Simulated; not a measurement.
# What other settings do to the phonons of BaO (model cell, started as zinc blende)

Which inputs matter for the phonons of BaO (model cell, started as zinc blende), and which break the run?

Program: an electronic-structure code. Level of theory: DFT PBEsol, scalar-relativistic, plane waves, PAW. Results are calculated unless marked as measured.

The structure was built from a prototype and need not be the compound's stable phase.

### 1. The structure

Symmetry: F-43m, No. 216, cubic system. Conventional cell: a = 5.861 Å, b = 5.861 Å, c = 5.861 Å, α = 90.00°, β = 90.00°, γ = 90.00°. Nearest to Ba lie 4 O at 2.54 Å. Nearest to O lie 4 Ba at 2.54 Å. Farther neighbours and most contacts between anions are not listed.

Structure file:

```cif
data_structure
_symmetry_space_group_name_H-M 'F-43m'
_symmetry_Int_Tables_number 216
_cell_length_a 5.8615
_cell_length_b 5.8615
_cell_length_c 5.8615
_cell_angle_alpha 90.000
_cell_angle_beta 90.000
_cell_angle_gamma 90.000
_cell_volume 201.38
loop_
_atom_site_label
_atom_site_type_symbol
_atom_site_symmetry_multiplicity
_atom_site_Wyckoff_symbol
_atom_site_fract_x
_atom_site_fract_y
_atom_site_fract_z
_atom_site_occupancy
Ba1 Ba 4 a 0.00000 0.00000 0.00000 1
O1 O 4 d 0.25000 0.25000 0.75000 1
```

### 2. Zone-centre response

The cell comes from relaxations at this level that are not shown. The zone centre comes first: it holds the modes that light can see, as far as symmetry allows. The response to a homogeneous field gives the Born charges and the dielectric tensor, and its change with displacement the Raman tensors.

The input, input.yaml:

```yaml
crystal:
  lattice:
    - [0.0, 2.9307428702, 2.9307428702]
    - [2.9307428702, 0.0, 2.9307428702]
    - [2.9307428702, 2.9307428702, 0.0]
  atoms:
    - { symbol: Ba, position: [0.0, 0.0, 0.0] }
    - { symbol: O, position: [0.25, 0.25, 0.25] }
kpoints:
  mp_grid: { grid: [8, 8, 8] }
hamiltonian:
  xc: pbesol
scf:
  occupations: { method: fixed }
output:
  eigenvalues: true
phonons:
  method: dfpt
  dielectric: true
  rigid_motions: translations
  raman: true
```

On the command line:

```
> dft run input.yaml --threads 4 --pin off --max-ram 7168MiB --backend cpu --events-out ev --progress --plain --runs-dir out
```

Numbers of over 12 decimals in the logs are rounded to 6 here.

Output:

```text
Engine: dft, x86_64-unknown-linux-gnu
Pseudopotentials: kind: paw
Pseudopotential: Ba, paw, valence charge 10, recommended cutoff 420 eV (normal), Ba.paw
Pseudopotential: O, paw, valence charge 6, recommended cutoff 420 eV (normal), O.paw
Functional definition: PBEsol
  exchange = pbesol_x
  correlation = pbesol_c
Crystal: 2 atoms, lattice volume = 50.346 Å³
Basis set: ecut = 420 eV, 941 PW (Γ), exchange–correlation on 60×60×60 points (8 copies of the dense FFT grid, shifted against one another)
Bands: 12, of which v1, the nominal top of the filled ones, is band 8 counted from 1 (7 counted from 0)
Symmetry: 24 space group operations
k-points: 95 of 512 (irreducible under 4 space group operations, time reversal used)
Non-local potential: Ba, projectors of the file, l = 0: 3, l = 1: 2, l = 2: 2, l = 3: 2
Non-local potential: O, projectors of the file, l = 0: 2, l = 1: 2, l = 2: 1
PAW form: soft (Blöchl's): semilocal exchange-correlation on the pseudo side does not see the compensation charge
PAW frozen core: Ba, regenerated for the run's functional, and the local potential with it (the file was generated under x = pbe(κ = 0.804, μ = 0.219515), c = pbe(β = 0.066725))
PAW frozen core: O, regenerated for the run's functional, and the local potential with it (the file was generated under x = pbe(κ = 0.804, μ = 0.219515), c = pbe(β = 0.066725))
PAW one-centre angular grid: Ba, 194 points (default); XC on 64 Gauss nodes
PAW one-centre angular grid: O, 110 points (default); XC on 64 Gauss nodes
Initial density: superposition of atomic densities (neutral atoms: chi_scale 0, normalization atom), corrected by the library's trained network
Initial wavefunctions: pseudopotential atomic-orbital guess
Functional: x = pbesol(κ = 0.804, μ = 0.123457), c = pbesol(β = 0.046)
SCF iter   1: F=—  HF=-6425.962169 eV  |F-HF|=—  |Δ(HF+E_count)|=         —  Δρ=9.17e-3  dr2=3.72e-2  ethr=1.77e-3  ⟨swp⟩=4.1  Hψ=6832  notcnv=0  defer=158
preconditioner: auto → none  [insulator: Δε(μ)=2.129 eV  Ē_g=12.814 eV  n_scr=14 (ndim 8)  ℏωp=19.6 eV  f_vac=0.080  ε∞_Penn≈3.3]
SCF iter   2: F=—  HF=-6425.964997 eV  |F-HF|=—  |Δ(HF+E_count)|=   2.83e-3  Δρ=9.21e-3  dr2=4.23e-2  ethr=2.32e-4  ⟨swp⟩=2.6  Hψ=2827  notcnv=0  defer=179
SCF iter   3: F=—  HF=-6425.956153 eV  |F-HF|=—  |Δ(HF+E_count)|=   8.84e-3  Δρ=7.34e-4  dr2=2.47e-4  ethr=2.32e-4  ⟨swp⟩=2.4  Hψ=1662  notcnv=0  defer=169
SCF iter   4: F=—  HF=-6425.956968 eV  |F-HF|=—  |Δ(HF+E_count)|=   8.15e-4  Δρ=5.23e-4  dr2=1.33e-4  ethr=1.55e-6  ⟨swp⟩=3.0  Hψ=2175  notcnv=0  defer=183
SCF iter   5: F=—  HF=-6425.956956 eV  |F-HF|=—  |Δ(HF+E_count)|=   1.26e-5  Δρ=1.80e-5  dr2=2.21e-7  ethr=8.30e-7  ⟨swp⟩=2.0  Hψ=1586  notcnv=0  defer=150
SCF iter   6: F=—  HF=-6425.956957 eV  |F-HF|=—  |Δ(HF+E_count)|=   1.76e-6  Δρ=1.53e-5  dr2=1.22e-7  ethr=1.38e-9  ⟨swp⟩=2.0  Hψ=1869  notcnv=0  defer=85
SCF iter   7: F=—  HF=-6425.956957 eV  |F-HF|=—  |Δ(HF+E_count)|=   1.18e-8  Δρ=5.76e-7  dr2=1.66e-10  ethr=7.62e-10  ⟨swp⟩=2.0  Hψ=1425  notcnv=0  defer=85
SCF iter   8: F=-6425.956957 eV  HF=-6425.956957 eV  |F-HF|=9.09e-13  |Δ(HF+E_count)|=  1.86e-10  Δρ=2.69e-7  dr2=2.41e-11  ethr=1.00e-12  ⟨swp⟩=10.6  Hψ=9581  notcnv=0
SCF 1 converged in 8 iterations: F = -6425.956957 eV  dr2 = 2.41e-11
  greatest PAW one-centre occupation: 0.955 electrons in one spin orbital (limit 2), on the Ba atom at site 0 (counted from 0), in its partial waves of l = 0
DFPT response loops at Γ: preconditioner auto → none (the input reference at scf.mixing.eps_inf says where Resta's filter doesn't serve); β = 0.50; Broyden in place of MSR1
── the response to a field inside a basis, on 8×8×8 k-points: an SCF that follows is theirs, and a resumed run solves both again ──
Bands: 9, of which v1, the nominal top of the filled ones, is band 8 counted from 1 (7 counted from 0)
k-points: 60 of 512 (irreducible under 6 space group operations, time reversal used)
Initial density: handed on by an earlier stage of this run
Initial wavefunctions: pseudopotential atomic-orbital guess (no wavefunctions were taken with the density)
Eigensolver: Dense (60 Hₖ)
SCF iter   1: F=—  HF=-6425.958701 eV  |F-HF|=—  |Δ(HF+E_count)|=         —  Δρ=3.59e-4  dr2=1.12e-5  ethr=1.00e-1
preconditioner: auto → none  [insulator: Δε(μ)=2.421 eV  Ē_g=10.990 eV  n_scr=14 (ndim 8)  ℏωp=19.6 eV  f_vac=0.064  ε∞_Penn≈4.2]
SCF iter   2: F=—  HF=-6425.958704 eV  |F-HF|=—  |Δ(HF+E_count)|=   3.40e-6  Δρ=1.86e-4  dr2=1.07e-5  ethr=6.99e-8
SCF iter   3: F=—  HF=-6425.958705 eV  |F-HF|=—  |Δ(HF+E_count)|=   3.46e-7  Δρ=1.40e-4  dr2=4.86e-6  ethr=6.72e-8
SCF iter   4: F=—  HF=-6425.958704 eV  |F-HF|=—  |Δ(HF+E_count)|=   4.13e-7  Δρ=1.21e-5  dr2=2.64e-8  ethr=3.03e-8
SCF iter   5: F=—  HF=-6425.958704 eV  |F-HF|=—  |Δ(HF+E_count)|=   1.04e-8  Δρ=7.17e-7  dr2=1.24e-10  ethr=1.65e-10
SCF iter   6: F=-6425.958704 eV  HF=-6425.958704 eV  |F-HF|=3.64e-12  |Δ(HF+E_count)|=  5.46e-11  Δρ=1.12e-7  dr2=3.24e-12  ethr=1.00e-12
SCF 1 converged in 6 iterations: F = -6425.958704 eV  dr2 = 3.24e-12
DFPT response loops at Γ: mixed as the last ones told, above
DFPT response loops at Γ: mixed as the last ones told, above
DFPT response loops at Γ: mixed as the last ones told, above
SCF converged after 8 iterations
Free energy (F): -6425.956957 eV
Harris-Foulkes:  -6425.956957 eV  (|F-HF|=9.09e-13)
Internal energy: -6425.956957 eV  (E = F + TS)
E sigma→0 (E₀):  -6425.956957 eV
Fermi energy:    6.237318 eV
--- Per-component energies (eV) ---
  E_band       = -46.538391
  E_kinetic    = 345.093102
  E_local      = -725.362755  (includes V_loc(G=0)·N_el)
  E_nonlocal   = 107.056073
  E_hartree    = 265.085162
  E_xc         = -241.369559
  E_vxc        = -231.269505  (∫ρ·V_xc dr)
  E_paw        = -5292.530627  (= ΣΔE_a)
  E_vpaw       = -72.227972  (= ΣTr[D̂ρ^β])
  E_aug_tail   = 0.002411  (compensation charges beyond the density's cutoff)
  E_ewald      = -884.117485
  E_core_change = 0.186721  (= ΣΔE_core)
  E_smearing   = -0.000000  (= −TS)
  E_closure    = 0.000000  (closes the sum)
  Σ components = -6425.956957   (vs F -6425.956957, Δ=0.00e0)
--- Band table (eV; the first three rows and the last of 95) ---
  k-point 0: bands = [... 4 lower, -3.7736, 4.9423, 4.9423, 4.9423, 8.5046, 13.2391, 13.2391, 13.8564]
  k-point 1: bands = [... 4 lower, -3.7805, 4.9681, 5.0172, 5.0172, 8.9721, 12.7732, 12.7732, 13.5412]
  k-point 2: bands = [... 4 lower, -3.8149, 5.1858, 5.1858, 5.1979, 9.8967, 12.4569, 12.4569, 13.0876]
  k-point 94: bands = [... 4 lower, -3.1441, 5.3740, 5.6626, 6.1217, 10.4464, 10.7034, 13.4949, 14.4424]
--- Phonons (Γ-DFPT): 2 representative perturbations + reference, on 95 of 512 k-points (Σ response iterations 7) ---
  k mesh reduced under 4 symmetry operations, with k and −k counted as one. Each operation leaves every solved perturbation unchanged. A smaller set is not considered because the run solves the response to a homogeneous field
  ASR residual: 4.116e-4 → 0.000e0 eV/Å²; symmetrization residual: 1.445e-7 eV/Å²
  ASR residual per site (eV/Å²): 8.37e-5 4.12e-4
  Γ frequencies (cm⁻¹): 0.00 0.00 0.00 269.10 269.10 269.10
  ε∞ (high-frequency dielectric tensor):
        3.881898     0.000000    -0.000000
       -0.000000     3.881898    -0.000000
       -0.000000    -0.000000     3.881898
  ε⁰ (static dielectric tensor: ions relaxed, cell fixed):
        9.500527     0.000000    -0.000000
        0.000000     9.500527    -0.000000
       -0.000000    -0.000000     9.500527
  ε⁰ − ε∞ (ionic part):
        5.618629     0.000000    -0.000000
        0.000000     5.618629    -0.000000
       -0.000000    -0.000000     5.618629
  softest optical mode at Γ: 269.10 cm⁻¹; the repairs (sum rule, projections) moved no ω² at Γ by more than (2.65 cm⁻¹)²
  Born effective charges Z* (e; rows j = field, columns β = displacement):
    site 0:
         2.44239   -0.00000   -0.00000
         0.00000    2.44239    0.00000
         0.00000    0.00000    2.44239
    site 1:
        -2.44239    0.00000    0.00000
        -0.00000   -2.44239   -0.00000
        -0.00000    0.00000   -2.44239
  Z* charge neutrality: 6.017e-6 e pre-enforcement
  k-mesh period / interband length: 33.2 Å / 1.28 Å = 25.88 at k = (0.0000, 0.0000, 0.0000), direct gap 3.562 eV — 14 or more, which is no proof of convergence
  Raman tensors (in the event stream and the table raman_tensors.tsv): an entry may err by 8.7e-3 Å², one of the second-order susceptibility by 8.7e-2 pm/V (basis, points and sum rule); their sum over the sites missed zero by 1.073e-4 Å² ahead of its enforcement
  optical modes at Γ without the LO–TO term, one row a degenerate level:
      ω (cm⁻¹)  modes    IR ((D/Å)²/amu)  static Raman (Å⁴/amu)  depolarisation
        269.10      3            28.8124               148.7792           0.750
  optical modes at Γ + LO–TO along q̂ = [1.0000, 0.0000, 0.0000]:
      ω (cm⁻¹)  modes    IR ((D/Å)²/amu)  static Raman (Å⁴/amu)  depolarisation
        269.10      2            19.2083                99.1861           0.750
        420.98      1             9.6041                32.6082           0.750
  optical modes at Γ + LO–TO along q̂ = [0.0000, 1.0000, 0.0000]:
      ω (cm⁻¹)  modes    IR ((D/Å)²/amu)  static Raman (Å⁴/amu)  depolarisation
        269.10      2            19.2083                99.1861           0.750
        420.98      1             9.6041                32.6082           0.750
  optical modes at Γ + LO–TO along q̂ = [0.0000, 0.0000, 1.0000]:
      ω (cm⁻¹)  modes    IR ((D/Å)²/amu)  static Raman (Å⁴/amu)  depolarisation
        269.10      2            19.2083                99.1861           0.750
        420.98      1             9.6041                32.6082           0.750
```

Run time: 31 s. Hardware: 4 threads of AMD EPYC 9R14 (Zen 4), shared host; peak memory 0.73 GiB.

This step gave:

```yaml
gap_on_the_k_mesh: 2.267 eV
volume_per_atom: 25.17 Å³
sum_rule_residual_before_enforcement: 4.12e-4 eV/Å²
miss_of_the_charge_sum_rule: 6.02e-6 e
point_group: -43m
highest_optical_mode_at_the_zone_centre_no_lo_to_term: 269.1 cm⁻¹
lowest_optical_zone_centre_mode: 269.1 cm⁻¹
mean_high_frequency_dielectric_constant: 3.882
largest_born_charge_third_of_the_trace: 2.442 e
mean_static_dielectric_constant: 9.501
top_of_the_zone_centre_spectrum_with_the_field: 421.0 cm⁻¹
```

Without the LO-TO term. Patterns of degenerate modes are one choice out of their space. Modes at Γ, with each element's share of the kinetic energy:

```
mode  frequency (cm⁻¹)  symmetry  Ba %  O %
   1               0.0  acoustic    90   10
   2               0.0  acoustic    90   10
   3               0.0  acoustic    90   10
   4             269.1        T2    10   90
   5             269.1        T2    10   90
   6             269.1        T2    10   90
```

Displacements in mode 6 (269.1 cm⁻¹), the largest set to 1:
```
Ba1  0.00 -0.12  0.03
O2   0.00  1.00 -0.27
```

Before it was imposed, the acoustic sum rule was missed by 4.1e-4 eV/Å² and the charge sum rule by 6.0e-6 e. Small misses are needed for a sound result but don't prove that mesh and cutoff are converged. The lowest optical mode is real, 269 cm⁻¹.

### 3. The dispersion

Stability and thermal properties need the whole zone. Linear response on a 4×4×4 q mesh gives force constants as far as a supercell of that size would, and the tensors from the zone-centre run are typed in so that the long-range dipole term is interpolated apart.

input.yaml, the sections that differ from step 2:

```yaml
phonons:
  method: dfpt
  qmesh: [4, 4, 4]
  temperatures: { t_max: 1000, t_step: 50 }
  qpath:
    path:
      - [[0.0, 0.0, 0.0], [-0.5, -0.5, 0.0], [-0.375, -0.375, 0.25]]
      - [[-0.375, 0.0, 0.375], [0.0, 0.0, 0.0], [0.0, 0.0, 0.5], [-0.5, -0.25, 0.25], [-0.5, -0.5, 0.0]]
    npoints: 10
  non_analytic_term:
    high_frequency_dielectric_tensor: [[3.8819, 0.0, 0.0], [0.0, 3.8819, 0.0], [0.0, 0.0, 3.8819]]
    born_effective_charges:
      - { species: Ba, tensor: [[2.4424, 0.0, 0.0], [0.0, 2.4424, 0.0], [0.0, 0.0, 2.4424]] }
      - { species: O, tensor: [[-2.4424, 0.0, 0.0], [0.0, -2.4424, 0.0], [0.0, 0.0, -2.4424]] }
    source: "zone-centre run at this cell"
# crystal, kpoints, hamiltonian, scf, output: as in step 2
```

Output:

```text
Warning: phonons: the dynamical matrix that this run interpolates holds no multipole term above the dipole-dipole one, and a site of this crystal is no centre of inversion, so its interpolated transverse optical and acoustic branches and sound speeds can stay off near Gamma, and the density of states and the thermodynamics with them. What a run solves at a wave vector of phonons.qpoints, Gamma apart, where the deck admits one, is free of this, and under fd what a larger phonons.supercell samples
[...]
Crystal: 2 atoms, lattice volume = 50.346 Å³
Basis set: ecut = 420 eV, 941 PW (Γ), exchange–correlation on 60×60×60 points (8 copies of the dense FFT grid, shifted against one another)
Bands: 12, of which v1, the nominal top of the filled ones, is band 8 counted from 1 (7 counted from 0)
Symmetry: 24 space group operations
k-points: 29 of 512 (time reversal used)
[...]
SCF iter   1: F=—  HF=-6425.962163 eV  |F-HF|=—  |Δ(HF+E_count)|=         —  Δρ=9.12e-3  dr2=3.68e-2  ethr=1.77e-3  ⟨swp⟩=4.2  Hψ=2089  notcnv=0  defer=47
[...]
SCF iter   9: F=-6425.956957 eV  HF=-6425.956957 eV  |F-HF|=7.28e-12  |Δ(HF+E_count)|=  3.64e-11  Δρ=8.57e-8  dr2=5.28e-12  ethr=1.00e-12  ⟨swp⟩=9.8  Hψ=2760  notcnv=0
SCF 1 converged in 9 iterations: F = -6425.956957 eV  dr2 = 5.28e-12
[...]
NSCF: frozen V_eff on 29 k-points
[...]
DFPT response loops at q = (0, 0, 0) (fractional): preconditioner auto → none (the input reference at scf.mixing.eps_inf says where Resta's filter doesn't serve); β = 0.50; Broyden in place of MSR1
[...]
SCF converged after 9 iterations
Free energy (F): -6425.956957 eV
[...]
Internal energy: -6425.956957 eV  (E = F + TS)
E sigma→0 (E₀):  -6425.956957 eV
Fermi energy:    6.237321 eV
[...]
--- Band table (eV; the first three rows and the last of 29) ---
  k-point 0: bands = [... 4 lower, -3.7736, 4.9423, 4.9423, 4.9423, 8.5046, 13.2391, 13.2391, 13.8564]
  k-point 1: bands = [... 4 lower, -3.7805, 4.9681, 5.0172, 5.0172, 8.9721, 12.7732, 12.7732, 13.5412]
  k-point 2: bands = [... 4 lower, -3.8149, 5.1858, 5.1858, 5.1979, 9.8967, 12.4569, 12.4569, 13.0876]
  k-point 28: bands = [... 4 lower, -3.1441, 5.3740, 5.6626, 6.1217, 10.4464, 10.7034, 13.4949, 14.4424]
--- Phonons (Γ-DFPT): 2 representative perturbations + reference (Σ response iterations 7) ---
  ASR residual: 9.078e-5 → 0.000e0 eV/Å²; symmetrization residual: 3.028e-7 eV/Å²
  ASR residual per site (eV/Å²): 9.22e-7 9.08e-5
  Γ frequencies (cm⁻¹): 0.00 0.00 0.00 269.10 269.10 269.10
--- Phonons (arbitrary-q DFPT): 8 irreducible q on the 4×4×4 mesh ---
  q = [0.0000, 0.0000, 0.0000] (star 1, of the zone-centre solve; hermiticity 1.59e-7, symmetrization 4.91e-14): -0.00 -0.00 0.00 269.10 269.10 269.10
  q = [0.0000, 0.0000, 0.2500] (star 8, 2 solved perturbations on 288 of 512 k-point pairs; hermiticity 4.24e-8, symmetrization 9.09e-14): 29.72 29.72 94.69 261.53 261.53 403.53
[...]
q = [0.0000, 0.2500, 0.2500] (star 6, 4 solved perturbations in 528 linear systems a pass and spin channel, the states on 164 of 512 k-point pairs; hermiticity 1.11e-7, symmetrization 4.63e-14): 49.96 49.96 94.60 252.53 252.53 410.66
[...]
sum rule: each row above includes the acoustic sum rule's correction from the zone centre's row sums; it moved no ω² by more than (1.24 cm⁻¹)²
  mesh force constants: q→R imaginary residual 1.07e-18; ASR residual 9.078e-5 → 0.000e0 eV/Å²; symmetrization residual 4.441e-15 eV/Å²
  interpolated dispersion: 63 rows × 6 modes
  density of states and harmonic sums: on the 20×20×20 q-mesh, interpolated from the force constants of a 4×4×4 supercell (with the dipole–dipole term of supplied tensors)
  largest difference from the sums on the solved wave vectors: F 1.26e-2 eV, S 1.66e-5 and C_V 3.98e-6 eV/K
  zero-point energy: 0.071122 eV/cell   skipped modes (ω ≤ 0): 3   left out of the sums: 6.25e-5 of the cell's modes: C_V's classical limit lies that fraction below 3 k_B per atom; for a crystal, a wire or a layer, F and S can be off by more, and a phonons.interpolated_qmesh denser along its periods is the remedy for the sampling
```

Wall time 53 s (4 threads); peak memory 1.1 GiB; 3.1 min of CPU time.

This step gave:

- sum-rule residual before enforcement: 9.08e-5 eV/Å²
- lowest frequency on the path: 0 cm⁻¹
- highest frequency on the path or at a solved wavevector: 421 cm⁻¹
- lowest mode on the q mesh (acoustic modes at Γ apart): 29.72 cm⁻¹

Frequencies (cm⁻¹) solved at each irreducible wavevector; negative means imaginary. Frequencies by wavevector, by row:

| q in reciprocal lattice units | star | mode 1 | mode 2 | mode 3 | mode 4 | mode 5 | mode 6 |
| --- | --- | --- | --- | --- | --- | --- | --- |
| 0 0 0 | 1 | 0 | 0 | 0 | 269.1 | 269.1 | 269.1 |
| 0 0 0.25 | 8 | 29.7 | 29.7 | 94.7 | 261.5 | 261.5 | 403.5 |
| 0 0 -0.5 | 4 | 43.3 | 43.3 | 151.8 | 253.4 | 253.4 | 376.2 |
| 0 0.25 0.25 | 6 | 50 | 50 | 94.6 | 252.5 | 252.5 | 410.7 |
| 0 0.25 -0.5 | 24 | 62.4 | 90.7 | 136.3 | 242.5 | 255.2 | 381 |
| 0 0.25 -0.25 | 12 | 46.8 | 90.8 | 123.1 | 252.3 | 263.4 | 380.4 |
| 0 -0.5 -0.5 | 3 | 77.8 | 77.8 | 146.2 | 230.2 | 230.2 | 394.6 |
| 0.25 -0.5 -0.25 | 6 | 98.3 | 99.4 | 132.1 | 231.3 | 267.8 | 369.1 |

Symmetry leaves 8 wavevectors to solve. The lowest mode among them, the acoustic zeros apart, lies at q = (0, 0, 0.25) and is real, 29.7 cm⁻¹.

(Part 1 of 2 ends here.)

[Logs are printed without paths, hosts, clocks, repeated set-up lines and the standing remarks that a program may print on its own settings, such as how far it seeks lower states.]

[Hosts, paths, dates, database ids (printed as entryN), source tags and the programs' standing remarks are cut or masked in the printed files.]
